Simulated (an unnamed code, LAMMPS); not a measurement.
# Free surface of aqueous H3O+ and triflate, 4.3 mol of acid per kg of water at 360 K (153 atoms): cost and accuracy of settings, part 2 of 3

One fixed geometry of free surface of aqueous H3O+ and triflate, 4.3 mol of acid per kg of water at 360 K (153 atoms) is solved on a ladder of settings. A setting counts as converged where the r.m.s. difference of forces stays under 1 % of the r.m.s. force.

unnamed code; Kohn-Sham DFT, PBE+D4, PAW (set soft_2), plane waves.

The cell: 51 O, 3 S, 3 C, 9 F and 87 H. The network of contacts between molecules at the start is that of the classical potential that made the cell. Beside vacuum, support functions can miss their usual error bounds without a warning. Only the Γ point is sampled in the main run, in a cell whose shortest periodic width is 12 Å.

So far. Step 3 (Plane-wave single point): The r.m.s. force component of 0.76 eV/Å sets the scale for the differences below.

## Step 4: Isolated slab (cell lengthened by the program)

Periodic images along the normal couple through the vacuum; this run cuts them off.

input.yaml

```yaml
crystal:
  lattice:
    - [11.723, 0.0, 0.0]
    - [0.0, 11.723, 0.0]
    - [0.0, 0.0, 21.81701]
  atoms:
    [... the 153 atom lines of step 3 ...]
  periodic: [true, true, false]
kpoints:
  mp_grid: { grid: [1, 1, 1] }
hamiltonian:
  xc: pbe
  dispersion: d4
scf:
  occupations: { method: fixed }
output:
  forces: true
  populations: intrinsic
  dos:
    method: { smearing: { sigma: 0.08 } }
    de: 0.1
    projected: { site_lists: { C: [C], F: [F], H: [H], O: [O], S: [S] } }
  eigenvalues: true
  write_density: true
  write_potential: true
  volumetric_format: npy
```

On the command line:

```bash
$ dft run input.yaml --threads 8 --pin off --max-ram 15872MiB --backend cpu --events-out ev --progress --plain --runs-dir out
```

The program printed:

```text
Warning: crystal.periodic: the lattice vector that does not repeat stood 0.000° off the slab's normal, 21.817 Å along it as the deck builds it. The run solves the slab on a vector along the normal, 51.336 Å long, with every atom where it was (on the deck's vector they left 8.05 Å outside them, and the widest stretch free of ions among them is 0.77 Å). [...]
crystal.periodic: the lattice vector that does not repeat stood 0.000° off the slab's normal, 21.817 Å along it as the deck builds it. The run solves the slab on a vector along the normal, 51.336 Å long, with every atom where it was (on the deck's vector they left 8.05 Å outside them, [...]
[...]
Crystal: 153 atoms, lattice volume = 7055.058 Å³
Basis set: ecut = 420 eV, 137907 PW (Γ), exchange–correlation on 160×160×720 points (8 copies of the dense FFT grid, shifted against one another)
Bands: 396, of which v1, the nominal top of the filled ones, is band 243 counted from 1 (242 counted from 0)
Symmetry: 1 space group operations
[...]
k-points: 1
[...]
SCF iter   1: F=—  HF=-41059.052347 eV  |F-HF|=—  |Δ(HF+E_count)|=         —  Δρ=2.03e-3  dr2=6.04e-1  ethr=1.77e-3  ⟨swp⟩=5.0  Hψ=1548  notcnv=0  defer=151
[...]
SCF iter   8: F=—  HF=-41058.779614 eV  |F-HF|=—  |Δ(HF+E_count)|=   1.99e-6  Δρ=3.46e-6  dr2=4.72e-7  ethr=1.15e-9  ⟨swp⟩=2.0  Hψ=487  notcnv=0  defer=148
SCF iter   9: F=-41058.779614 eV  HF=-41058.779614 eV  |F-HF|=2.74e-9  |Δ(HF+E_count)|=   2.59e-7  Δρ=1.39e-6  dr2=7.36e-8  ethr=2.06e-11  ⟨swp⟩=54.0  Hψ=5750  notcnv=0
SCF 1 converged in 9 iterations: F = -41058.779614 eV  dr2 = 7.36e-8
[...]
SCF converged after 9 iterations
Free energy (F): -41058.779614 eV
[...]
Internal energy: -41058.779614 eV  (E = F + TS)
E sigma→0 (E₀):  -41058.779614 eV
Fermi energy:    -5.615862 eV
[...]
Σ components = -41058.779614   (vs F -41058.779614, Δ=0.00e0)
--- Forces (eV/Å), atoms counted from 1 ---
  atom   1  O     -0.53861080    -0.60485908     1.37173209
  atom   2  S     -1.22518407     1.86266071    -1.25924788
  atom   3  O      0.78777081    -0.87594243    -0.29094824
  atom   4  O      0.44877737    -0.30658578     0.84278682
[...]
atom 153  H     -0.75831392     0.26055095    -1.26019812
  max |Σ_I F_I| component: 1.42e-4 eV/Å
--- Band table (eV) ---
[...]
° read free of the cell's end (the report's vacuum.weakly_bound_levels)
  °? not known for the slab's own: over its row's bound_up_to_ev there, or no deeper under its free states than its continued_xc_part_ev in size
--- intrinsic populations: 153 sites ---
  site symbol       q [e]
     0      O      6.8542
     1      S      3.7651
     2      O      6.8401
[...]
152      H      0.6036
  spilling = 0.000000 (of n_electrons = 486.000000)
```

Elapsed: 38 s, on 8 threads of Intel Xeon Platinum 8559C (Emerald Rapids), shared host; peak memory 7.9 GiB.

The program notes that it set the height of the cell itself.

Forces differ from the reference by 23 meV/Å r.m.s., 3.0 % of their size; the energy by +0.35 meV/atom and the gap by -0.41 eV. It took 38 s and 9 cycles; the reference's time can't be set against it, since the two runs asked for unlike analyses.

Read from the output:

```yaml
free_energy: -41058.7796 eV
free_energy_per_atom: -268.3580 eV/atom
scf_cycles: 9
r_m_s_force_component: 0.7569 eV/Å
longest_force: 4.212 eV/Å
fermi_energy: -5.616 eV
spacing_of_highest_filled_and_lowest_empty_level: 3.029 eV
potential_4p5_a_over_the_upper_face: 6.269 eV
potential_4p5_a_under_the_lower_face: 4.963 eV
```

Length of the force by element and coordination:

| element | coordination | atoms | mean length of the force (eV/Å) | spread | least | most |
| --- | --- | --- | --- | --- | --- | --- |
| C | all | 3 | 3.19 | 0.798 | 2.27 | 4.21 |
| F | all | 9 | 1.60 | 0.689 | 0.829 | 2.93 |
| H | all | 87 | 1.09 | 0.349 | 0.256 | 2.06 |
| O | all | 51 | 0.969 | 0.495 | 0.286 | 2.21 |
| O | 1 | 9 | 1.51 | 0.466 | 0.867 | 2.21 |
| O | 2 | 39 | 0.779 | 0.329 | 0.286 | 1.59 |
| O | 3 | 3 | 1.82 | 0.177 | 1.68 | 2.07 |
| S | all | 3 | 3.05 | 0.362 | 2.56 | 3.42 |

Intrinsic-atomic-orbital charges by element and coordination:

| element | coordination | atoms | mean charge (e) | spread | least | most |
| --- | --- | --- | --- | --- | --- | --- |
| C | all | 3 | 0.574 | 0.0036 | 0.570 | 0.579 |
| F | all | 9 | -0.265 | 0.0173 | -0.289 | -0.228 |
| H | all | 87 | 0.391 | 0.0191 | 0.359 | 0.447 |
| O | all | 51 | -0.786 | 0.075 | -0.928 | -0.560 |
| O | 1 | 9 | -0.884 | 0.0339 | -0.928 | -0.826 |
| O | 2 | 39 | -0.781 | 0.0337 | -0.858 | -0.704 |
| O | 3 | 3 | -0.567 | 0.0067 | -0.576 | -0.560 |
| S | all | 3 | 2.25 | 0.0208 | 2.23 | 2.28 |

States in the cell by windows of 1 eV, zero at the Fermi level; the larger projections on atomic orbitals stand beside the total:

| from (eV) | to (eV) | total | O p | H s | F p | O s |
| --- | --- | --- | --- | --- | --- | --- |
| -18 | -17 | 2.8 | 0.1 | 0.6 | 0.0 | 2.1 |
| -17 | -15 | 0.0 | 0.0 | 0.0 | 0.0 | 0.0 |
| -15 | -14 | 0.5 | 0.0 | 0.0 | 0.1 | 0.0 |
| -14 | -13 | 5.5 | 0.2 | 0.0 | 1.3 | 0.5 |
| -13 | -12 | 0.0 | 0.0 | 0.0 | 0.0 | 0.0 |
| -12 | -11 | 9.7 | 3.4 | 1.1 | 2.3 | 0.7 |
| -11 | -10 | 11.2 | 4.5 | 1.5 | 3.5 | 0.1 |
| -10 | -9 | 21.3 | 8.4 | 2.9 | 5.4 | 0.9 |
| -9 | -8 | 26.8 | 17.7 | 6.8 | 0.5 | 0.7 |
| -8 | -7 | 36.2 | 24.6 | 9.1 | 0.5 | 0.9 |
| -7 | -6 | 40.9 | 19.5 | 4.6 | 13.1 | 1.4 |
| -6 | -5 | 26.4 | 10.1 | 0.9 | 14.0 | 1.0 |
| -5 | -4 | 44.3 | 32.8 | 2.4 | 5.3 | 2.8 |
| -4 | -3 | 47.2 | 39.6 | 1.6 | 1.5 | 2.5 |
| -3 | -2 | 45.6 | 43.4 | 0.5 | 0.2 | 0.8 |
| -2 | -1 | 42.4 | 41.6 | 0.2 | 0.0 | 0.2 |
| -1 | 0 | 7.2 | 7.1 | 0.0 | 0.0 | 0.0 |
| 0 | 1 | 0.8 | 0.8 | 0.0 | 0.0 | 0.0 |
| 1 | 2 | 0.0 | 0.0 | 0.0 | 0.0 | 0.0 |
| 2 | 3 | 0.8 | 0.0 | 0.5 | 0.0 | 0.2 |
| 3 | 4 | 7.3 | 0.7 | 2.7 | 0.4 | 0.9 |
| 4 | 5 | 23.8 | 2.4 | 6.8 | 1.4 | 2.0 |

The curve was stored every 0.10 eV, coarse against its broadening of 0.08 eV, so these counts are rough.

With fixed occupations the program's Fermi level is the highest filled level; weight inside the gap is the broadening of levels at its edges.

Between -26 and -18 eV lie 105 more states.

The levels nearest the highest filled one (over half full), pooled over k-points and spins:

| level less the highest filled one (eV) | occupation |
| --- | --- |
| -1.18 | 2 |
| -1.11 | 2 |
| -0.802 | 2 |
| -0.620 | 2 |
| -0.567 | 2 |
| 0 | 2 |
| 3.03 | 0 |
| 3.67 | 0 |
| 3.84 | 0 |
| 3.96 | 0 |
| 4.06 | 0 |
| 4.20 | 0 |

Planar average of the electrostatic potential energy along the normal, with the Fermi level as zero, after a running mean with a triangular window 4 Å wide at its base:

| height (Å) | potential energy (eV) |
| --- | --- |
| 0.0 | 4.96 |
| 1.4 | 4.96 |
| 3.0 | 4.85 |
| 4.4 | 3.92 |
| 5.8 | 1.59 |
| 7.3 | 0.24 |
| 8.8 | 1.02 |
| 10.3 | 1.72 |
| 11.7 | 2.30 |
| 13.1 | 2.28 |
| 14.7 | 1.72 |
| 16.1 | 3.05 |
| 17.5 | 4.31 |
| 19.0 | 5.74 |
| 20.5 | 6.26 |
| 22.0 | 6.27 |
| 23.4 | 6.27 |
| 24.8 | 6.27 |
| 26.4 | 6.27 |
| 27.8 | 6.27 |
| 29.2 | 6.27 |
| 30.7 | 6.27 |
| 32.2 | 6.27 |
| 33.7 | 6.27 |
| 35.1 | 6.24 |
| 36.5 | 5.81 |
| 38.1 | 5.11 |
| 39.5 | 4.96 |
| 40.9 | 4.96 |
| 42.4 | 4.96 |
| 43.9 | 4.96 |
| 45.3 | 4.96 |
| 46.8 | 4.96 |
| 48.2 | 4.96 |
| 49.8 | 4.96 |
| 51.2 | 4.96 |

## Step 5: Own harder PAW set (1050 eV)

Another set of potentials is tried, to see how much of the result hangs on them. Both sets freeze the same number of core electrons. Besides, the cutoff goes from 420 to 1050 eV.

This step: Kohn-Sham DFT, PBE+D4, PAW (dft set), plane waves (unnamed code).

Edit input.yaml of step 4 so:

```diff
@@ -7,3 +7,2 @@
     [... the 153 atom lines of step 3 ...]
-  periodic: [true, true, false]
 kpoints:
@@ -13,2 +12,3 @@
   dispersion: d4
+  pseudopotentials: { kind: paw, source: dft }
 scf:
@@ -17,3 +17,3 @@
   forces: true
-  populations: intrinsic
+  populations: true
   dos:
@@ -23,4 +23 @@
   eigenvalues: true
-  write_density: true
-  write_potential: true
-  volumetric_format: npy
```

The program printed:

```text
[...]
Crystal: 153 atoms, lattice volume = 2998.284 Å³
Basis set: ecut = 1050 eV, 231679 PW (Γ), exchange–correlation on 288×288×540 points (8 copies of the dense FFT grid, shifted against one another)
Bands: 396, of which v1, the nominal top of the filled ones, is band 243 counted from 1 (242 counted from 0)
Symmetry: 1 space group operations
[...]
k-points: 1
[...]
SCF iter   1: F=—  HF=-41133.718008 eV  |F-HF|=—  |Δ(HF+E_count)|=         —  Δρ=9.81e-2  dr2=2.56e2  ethr=3.10e-3  ⟨swp⟩=4.0  Hψ=1630  notcnv=0  defer=151
[...]
SCF iter  11: F=—  HF=-41059.332080 eV  |F-HF|=—  |Δ(HF+E_count)|=   2.34e-7  Δρ=2.84e-6  dr2=1.54e-7  ethr=2.06e-11  ⟨swp⟩=24.0  Hψ=3983  notcnv=0
SCF iter  12: F=-41059.332080 eV  HF=-41059.332080 eV  |F-HF|=3.73e-9  |Δ(HF+E_count)|=   3.54e-9  Δρ=8.38e-7  dr2=1.10e-8  ethr=2.06e-11  ⟨swp⟩=5.0  Hψ=1172  notcnv=0
SCF 1 converged in 12 iterations: F = -41059.332080 eV  dr2 = 1.10e-8
[...]
SCF converged after 12 iterations
the last check of whether an eigenvalue changes by more than its tolerance under the output density was not made (no_room)
Free energy (F): -41059.332080 eV
[...]
Internal energy: -41059.332080 eV  (E = F + TS)
E sigma→0 (E₀):  -41059.332080 eV
Fermi energy:    -3.102421 eV
[...]
Σ components = -41059.332080   (vs F -41059.332080, Δ=0.00e0)
--- Forces (eV/Å), atoms counted from 1 ---
  atom   1  O     -0.54086400    -0.63759994     1.43006161
  atom   2  S     -1.23435049     1.87614079    -1.35685638
  atom   3  O      0.80706548    -0.85850639    -0.23279870
  atom   4  O      0.43663460    -0.31406772     0.87955857
[...]
atom 153  H     -0.77115285     0.25048579    -1.29273272
  max |Σ_I F_I| component: 5.11e-5 eV/Å
--- Band table (eV) ---
[...]
--- Löwdin populations: 153 sites ---
  site symbol       q [e]
     0      O      6.7241
     1      S      3.6914
     2      O      6.7059
[...]
152      H      0.5957
  spilling = 0.012873 (of n_electrons = 486.000000)
```

The job ended after 67 s (8 threads; peak memory 14 GiB; 8 min of CPU time).

Keys that differ from the reference: hamiltonian.pseudopotentials.kind = "paw" and hamiltonian.pseudopotentials.source = "dft".

Forces differ from the reference by 13 meV/Å r.m.s., 1.7 % of their size; the gap by +0.0063 eV. It took 67 s and 12 cycles; the reference's time can't be set against it, since the two runs asked for unlike analyses.

## Step 6: Support functions low

With localised support functions most steps grow linearly with size, though the diagonalisation grows faster unless the density matrix is cut; this run measures error and cost at this size.

This step: Kohn-Sham DFT, PBE+D4, PAW (set soft_2), localised support functions (low) (unnamed code).

Edit input.yaml of step 5 so:

```diff
@@ -12,5 +12,7 @@
   dispersion: d4
-  pseudopotentials: { kind: paw, source: dft }
 scf:
   occupations: { method: fixed }
+  eigensolver: { kind: { support_functions: { accuracy: low } } }
+  mixing: { beta: 0.2 }
+  max_iter: 150
 output:
```

The program printed:

```text
Warning: scf.eigensolver.kind.support_functions: disabling space-group detection — the functions' gradient is summed over unrotated k-points, so no spatial operation reduces the k-mesh or symmetrises the density; time reversal is kept, so that k and −k are solved as one point where they differ and the mesh holds both, and exact exchange and, on two spinor components, a DFT+U term hold to it where the run has them: [...]
settings of this run that can trade accuracy for cost: scf.eigensolver.kind.support_functions; scf.eigensolver.kind.support_functions.accuracy: low [...]
[...]
Crystal: 153 atoms, lattice volume = 2998.284 Å³
Basis set: ecut = 420 eV, 58649 PW (Γ), exchange–correlation on 180×180×360 points (8 copies of the dense FFT grid, shifted against one another)
Bands: 292, of which v1, the nominal top of the filled ones, is band 243 counted from 1 (242 counted from 0)
Symmetry: 1 space group operations
k-points: 1
[...]
SCF iter   1: F=—  HF=-41069.724149 eV  |F-HF|=—  |Δ(HF+E_count)|=         —  Δρ=8.29e-2  dr2=1.89e2  ethr=1.00e-1
[...]
SCF iter  15: F=—  HF=-41059.758804 eV  |F-HF|=—  |Δ(HF+E_count)|=   1.19e-3  Δρ=4.37e-5  dr2=4.56e-5  ethr=6.81e-9  κ⁻¹=4.2e-5(r=7)
SCF iter  16: F=-41059.759699 eV  HF=-41059.759702 eV  |F-HF|=2.90e-6  |Δ(HF+E_count)|=   8.98e-4  Δρ=1.54e-5  dr2=4.91e-6  ethr=6.81e-9
SCF 1 converged in 16 iterations: F = -41059.768955 eV  dr2 = 4.91e-6
[...]
output.dos: on the support functions the solved levels are converged up to 6.255 eV from the Fermi level, so that the curves end at 5.729 eV, below the run's highest bands: a larger scf.n_extra_bands or scf.max_iter (beside forces or a stress its default or more) can extend them
SCF converged after 16 iterations
Stability not checked: this state was not tested for a lower state beside it, because the mixer in use, unlike msr1, does not test its closes by its own steps (another_mixer; see scf.mixing.algorithm and scf.lower_state_search)
Free energy (F): -41059.768955 eV
[...]
Internal energy: -41059.768955 eV  (E = F + TS)
E sigma→0 (E₀):  -41059.768955 eV
Fermi energy:    -3.097557 eV
[...]
Σ components = -41059.768955   (vs F -41059.768955, Δ=0.00e0)
--- Forces (eV/Å), atoms counted from 1 ---
  atom   1  O     -0.54052874    -0.63264019     1.42709582
  atom   2  S     -1.22997783     1.86982090    -1.36194890
  atom   3  O      0.80510363    -0.85734443    -0.23290456
  atom   4  O      0.43762000    -0.31313789     0.88029311
[...]
atom 153  H     -0.77037913     0.25242011    -1.29280613
  max |Σ_I F_I| component: 3.79e-3 eV/Å
--- Band table (eV) ---
[...]
--- Löwdin populations: 153 sites ---
  site symbol       q [e]
     0      O      6.7167
     1      S      3.7062
     2      O      6.6977
[...]
152      H      0.5964
  spilling = 0.012755 (of n_electrons = 486.000000)
[...]
```

Elapsed: 1.8 min, on 8 threads; peak memory 6.7 GiB.

The program notes that the band table was not solved further than the SCF left it and it switched symmetry off.

Keys that differ from the reference: support_functions.accuracy = "low", scf.max_iter = 150 and scf.mixing.beta = 0.2.

Forces differ from the reference by 12 meV/Å r.m.s., 1.6 % of their size, over a tolerance of 1 %; the energy by -6.1 meV/atom. It took 1.8 min and 16 cycles; the reference's time can't be set against it, since the two runs asked for unlike analyses.

## Step 7: Cutoff 350 eV

A lower cutoff means fewer plane waves; the question is what that does to the forces. It goes from 420 to 350 eV.

This step: Kohn-Sham DFT, PBE+D4, PAW (set soft_2), plane waves (unnamed code).

input.yaml, the sections that differ from step 6:

```yaml
scf:
  occupations: { method: fixed }
output:
  forces: true
  populations: true
  dos:
    method: { smearing: { sigma: 0.1 } }
    de: 0.1
    projected: { site_lists: { C: [C], F: [F], H: [H], O: [O], S: [S] } }
  eigenvalues: true
basis:
  ecutwfc: "350 eV"
# crystal, kpoints, hamiltonian: as in step 6
```

The program printed:

```text
Warning: basis.ecutwfc = 350 eV is below the records' recommended 420 eV, and the density's cutoff is lower with it unless basis.ecutrho_ratio is high enough to keep the records' density cutoff: compare with a run at a higher cutoff
[...]
Crystal: 153 atoms, lattice volume = 2998.284 Å³
Basis set: ecut = 350 eV, 44551 PW (Γ), exchange–correlation on 144×144×270 points (8 copies of the dense FFT grid, shifted against one another)
Bands: 396, of which v1, the nominal top of the filled ones, is band 243 counted from 1 (242 counted from 0)
Symmetry: 1 space group operations
[...]
k-points: 1
[...]
SCF iter   1: F=—  HF=-41052.297227 eV  |F-HF|=—  |Δ(HF+E_count)|=         —  Δρ=4.77e-3  dr2=5.45e-1  ethr=1.77e-3  ⟨swp⟩=5.0  Hψ=1504  notcnv=0  defer=149
[...]
SCF iter   8: F=—  HF=-41052.083787 eV  |F-HF|=—  |Δ(HF+E_count)|=   1.01e-6  Δρ=4.55e-6  dr2=3.06e-7  ethr=1.07e-9  ⟨swp⟩=2.0  Hψ=475  notcnv=0  defer=146
SCF iter   9: F=-41052.083787 eV  HF=-41052.083787 eV  |F-HF|=3.65e-8  |Δ(HF+E_count)|=   2.70e-7  Δρ=1.97e-6  dr2=7.50e-8  ethr=2.06e-11  ⟨swp⟩=20.0  Hψ=3271  notcnv=0
SCF 1 converged in 9 iterations: F = -41052.083787 eV  dr2 = 7.50e-8
[...]
SCF converged after 9 iterations
Free energy (F): -41052.083787 eV
[...]
Internal energy: -41052.083787 eV  (E = F + TS)
E sigma→0 (E₀):  -41052.083787 eV
Fermi energy:    -3.098346 eV
[...]
Σ components = -41052.083787   (vs F -41052.083787, Δ=0.00e0)
--- Forces (eV/Å), atoms counted from 1 ---
  atom   1  O     -0.53661177    -0.63269174     1.41766968
  atom   2  S     -1.23250194     1.87130176    -1.35702078
  atom   3  O      0.80151228    -0.85397864    -0.22232167
  atom   4  O      0.44693713    -0.32072542     0.87168801
[...]
atom 153  H     -0.74954502     0.26746131    -1.26396891
  max |Σ_I F_I| component: 2.89e-4 eV/Å
--- Band table (eV) ---
[...]
--- Löwdin populations: 153 sites ---
  site symbol       q [e]
     0      O      6.7207
     1      S      3.7026
     2      O      6.7017
[...]
152      H      0.5947
  spilling = 0.012563 (of n_electrons = 486.000000)
```

Elapsed: 11 s, on 8 threads; peak memory 2.9 GiB.

The program notes that the cutoff lies under the one recommended for these potentials.

Forces differ from the reference by 13 meV/Å r.m.s., 1.7 % of their size, over a tolerance of 1 %; the energy by +44 meV/atom and the gap by -0.0084 eV.

## Step 8: Dispersion off

The dispersion term is taken out, to show its share in the forces. Such a term doesn't depend on the density, so the levels stay.

This step: Kohn-Sham DFT, PBE, PAW (set soft_2), plane waves (unnamed code).

input.yaml, the sections that differ from step 7:

```yaml
hamiltonian:
  xc: pbe
output:
  forces: true
  populations: true
  dos:
    method: { smearing: { sigma: 0.08 } }
    de: 0.1
    projected: { site_lists: { C: [C], F: [F], H: [H], O: [O], S: [S] } }
  eigenvalues: true
# crystal, kpoints, scf: as in step 7
# basis: removed
```

The program printed:

```text
[...]
Crystal: 153 atoms, lattice volume = 2998.284 Å³
Basis set: ecut = 420 eV, 58649 PW (Γ), exchange–correlation on 160×160×300 points (8 copies of the dense FFT grid, shifted against one another)
Bands: 396, of which v1, the nominal top of the filled ones, is band 243 counted from 1 (242 counted from 0)
Symmetry: 1 space group operations
[...]
k-points: 1
[...]
SCF iter   1: F=—  HF=-41054.414711 eV  |F-HF|=—  |Δ(HF+E_count)|=         —  Δρ=3.11e-3  dr2=4.97e-1  ethr=1.77e-3  ⟨swp⟩=5.0  Hψ=1534  notcnv=0  defer=149
[...]
SCF iter   8: F=—  HF=-41054.176495 eV  |F-HF|=—  |Δ(HF+E_count)|=   1.17e-6  Δρ=4.19e-6  dr2=2.70e-7  ethr=8.27e-10  ⟨swp⟩=2.0  Hψ=488  notcnv=0  defer=146
SCF iter   9: F=-41054.176495 eV  HF=-41054.176495 eV  |F-HF|=2.92e-9  |Δ(HF+E_count)|=   2.74e-7  Δρ=1.63e-6  dr2=4.71e-8  ethr=2.06e-11  ⟨swp⟩=20.0  Hψ=3247  notcnv=0
SCF 1 converged in 9 iterations: F = -41054.176495 eV  dr2 = 4.71e-8
[...]
SCF converged after 9 iterations
Free energy (F): -41054.176495 eV
[...]
Internal energy: -41054.176495 eV  (E = F + TS)
E sigma→0 (E₀):  -41054.176495 eV
Fermi energy:    -3.097321 eV
[...]
Σ components = -41054.176495   (vs F -41054.176495, Δ=0.00e0)
--- Forces (eV/Å), atoms counted from 1 ---
  atom   1  O     -0.54042128    -0.62784896     1.43657046
  atom   2  S     -1.23817519     1.87358760    -1.30950374
  atom   3  O      0.79878476    -0.86551195    -0.22724013
  atom   4  O      0.44513703    -0.31535077     0.89283178
[...]
atom 153  H     -0.75652029     0.26048859    -1.27447217
  max |Σ_I F_I| component: 3.06e-4 eV/Å
--- Band table (eV) ---
[...]
--- Löwdin populations: 153 sites ---
  site symbol       q [e]
     0      O      6.7171
     1      S      3.7058
     2      O      6.6982
[...]
152      H      0.5962
  spilling = 0.012733 (of n_electrons = 486.000000)
```

Run time: 14 s. Hardware: 8 threads; peak memory 3.6 GiB.

Forces differ from the reference by 8.0 meV/Å r.m.s., 1.1 % of their size.

(Part 2 of 3 ends here.)

[Logs are printed without paths, hosts, clocks, repeated set-up lines and the standing remarks that a program may print on its own settings, such as how far it seeks lower states.]

[Hosts, paths, dates, database ids (printed as entryN), source tags and the programs' standing remarks are cut or masked in the printed files.]
